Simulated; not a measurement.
# Random alloy of the polar orthorhombic (Pca2_1) HfO2 with Si on Hf sites line, x = 0.0625 (96 atoms): relaxation and levels of theory

Which bonds does the relaxation leave, and how do the Kohn-Sham gap, forces and pressure change with k-mesh and functional?

Calculated with an electronic-structure code: Kohn-Sham DFT, PBE, PAW (set soft_2), plane waves; cutoff 420 eV, k-mesh 2×2×2, fermi-dirac smearing of 0.025 eV.

**The cell**

The cell holds 96 atoms: 30 Hf, 64 O and 2 Si. Its edges and angles: a = 10.494 Å, b = 10.055 Å, c = 10.115 Å, α = 90.0°, β = 90.0°, γ = 90.0°. It derives from HfO2 (polar orthorhombic (Pca2_1) HfO2 with Si on Hf sites) and SiO2, repeated 2×2×2. Polar orthorhombic (Pca2_1) HfO2 with Si on Hf sites: 96 atoms, 2 of 32 Hf sites given to Si at random, cell and internal coordinates interpolated linearly between the end members (Vegard's rule); not relaxed, displaced by a Gaussian of 0.02 Å. Lattice constants are starting values near those of PBE.

Cell and atoms were relaxed with PBE. The walk converged after 41 steps by the program's count, with a largest force component of 0.00745 eV/Å; it began at an r.m.s. force component of 0.64 eV/Å. The edges went from 10.494, 10.055, 10.115 to 10.678, 10.313, 10.288 Å, and the volume from 11.118 to 11.653 Å³ an atom (+4.8 %).

The input of the reference single point:

```yaml
crystal:
  lattice:
    - [10.64399, -0.00973, 0.84694]
    - [-0.00933, 10.31341, -0.03187]
    - [0.8164, -0.03206, 10.25533]
  atoms:
    - { symbol: Hf, position: [0.01936, 0.1019, 0.15816] }
    - { symbol: Hf, position: [0.47985, 0.35676, 0.38154] }
    - { symbol: Hf, position: [0.26749, 0.39916, 0.15402] }
    - { symbol: Hf, position: [0.23006, 0.14724, 0.38183] }
    [... 90 atom lines left out ...]
    - { symbol: O, position: [0.55556, 0.71969, 0.49224] }
    - { symbol: O, position: [0.90834, 0.7536, 0.76467] }
kpoints:
  mp_grid: { grid: [2, 2, 2] }
hamiltonian:
  xc: pbe
scf:
  occupations: { method: fermi_dirac, width: 0.025 }
output:
  forces: true
  stress: true
  populations: true
  dos:
    method: { smearing: { sigma: 0.08 } }
    de: 0.05
    projected: { site_lists: { Hf: [Hf], O: [O], Si: [Si] } }
  eigenvalues: true
  write_density: true
  write_potential: true
  volumetric_format: npy
```

**Bonds after relaxation**

Bonds by pair of elements; cutoffs follow the first minimum of g(r), held within bounds set by covalent radii, and pairs that aren't listed don't count as bonded:

```csv
pair A-B,cutoff (Å),bonds,mean length (Å),spread (Å),shortest (Å),B about A,A about B
O-Hf,2.88,210,2.17,0.1,2.01,3.28,7
O-Si,2.16,11,1.84,0.081,1.68,0.172,5.5
```

How many atoms have how many bonded neighbours:

```csv
element,mean,3,4,5,6,7
Hf,7,0,0,0,0,30
O,3.45,35,29,0,0,0
Si,5.5,0,0,1,1,0
```

**Levels of theory**

Single points at the relaxed geometry:

```
functional  k-mesh  Kohn-Sham gap (eV)  pressure (GPa)  r.m.s. force component (eV/Å)  SCF cycles   time
       PBE   2×2×2               3.756            0.01                          0.002           9   14 s
       PBE   2×3×3               3.756            0.01                          0.002           9   19 s
       PBE   1×1×1               3.749            0.03                          0.008           9  4.4 s
     HSE06   1×1×1               5.358           -5.69                          0.092          20   72 s
    r2SCAN   2×2×2               4.246           -5.64                          0.052          10   15 s
    PBEsol   2×2×2               3.666           -7.05                          0.042          10  9.8 s
```

The gap is that between the highest filled and lowest empty Kohn-Sham level on the run's k-points. Cutoffs: 420 eV for PBE, HSE06 and PBEsol; 500 eV for r2SCAN.

**Findings**

The relaxation changed a cell angle by 9.1°, the edge ratios by 0.9 % and moved atoms by 0.49 Å r.m.s., so the cell may have left the structure that it is named for. The Kohn-Sham gap is 3.76 eV with PBE on the 2×2×2 mesh and 3.76 eV on 2×3×3. On the 1×1×1 mesh HSE06 changes the gap by +1.61 eV against PBE. Carrying that shift over to the 2×3×3 mesh gives 3.76 + 1.61 = 5.36 eV, an estimate that takes the shift to be alike at all k-points. On the reference's mesh the gap changes with r2SCAN by +0.49 eV and PBEsol by -0.09 eV. Against the reference the pressure changes with r2SCAN by -5.7 GPa and PBEsol by -7.1 GPa; a negative change means a smaller volume than PBE would take. The denser mesh moves the energy by +0.0 meV/atom and the pressure by +0.00 GPa.

Limits: All single points share the geometry relaxed with PBE. One random arrangement of the atoms on their sites. Spin–orbit coupling is left out, which matters for the levels of the heavy elements. In some runs the program notes that the exchange threshold is loose for the stress and the SCF threshold is loose for the stress.

Measured cost of this study's runs, whether or not they are used above (Hf15SiO32, 96 atoms), all on 1 × NVIDIA H100 80GB HBM3 with 5 threads of AMD EPYC 7R13 (Zen 3), shared host:

| run | level | k-mesh | cutoff | wall time |
| --- | --- | --- | --- | --- |
| SCF | PBE | 2×2×2 | 420 eV | 5.5 s |
| cell relaxation | PBE | 2×2×2 | 420 eV | 3.2 min |
| SCF and DOS | PBE | 2×2×2 | 420 eV | 14 s |
| SCF and DOS | PBE | 2×3×3 | 420 eV | 19 s |
| SCF and DOS | PBE | 1×1×1 | 420 eV | 4.4 s |
| SCF and DOS | HSE06 | 1×1×1 | 420 eV | 72 s |
| SCF and DOS | r2SCAN | 2×2×2 | 500 eV | 15 s |
| SCF and DOS | PBEsol | 2×2×2 | 420 eV | 9.8 s |

[Logs are printed without paths, hosts, clocks, repeated set-up lines and the standing remarks that a program may print on its own settings, such as how far it seeks lower states.]

[Hosts, paths, dates, database ids (printed as entryN), source tags and the programs' standing remarks are cut or masked in the printed files.]
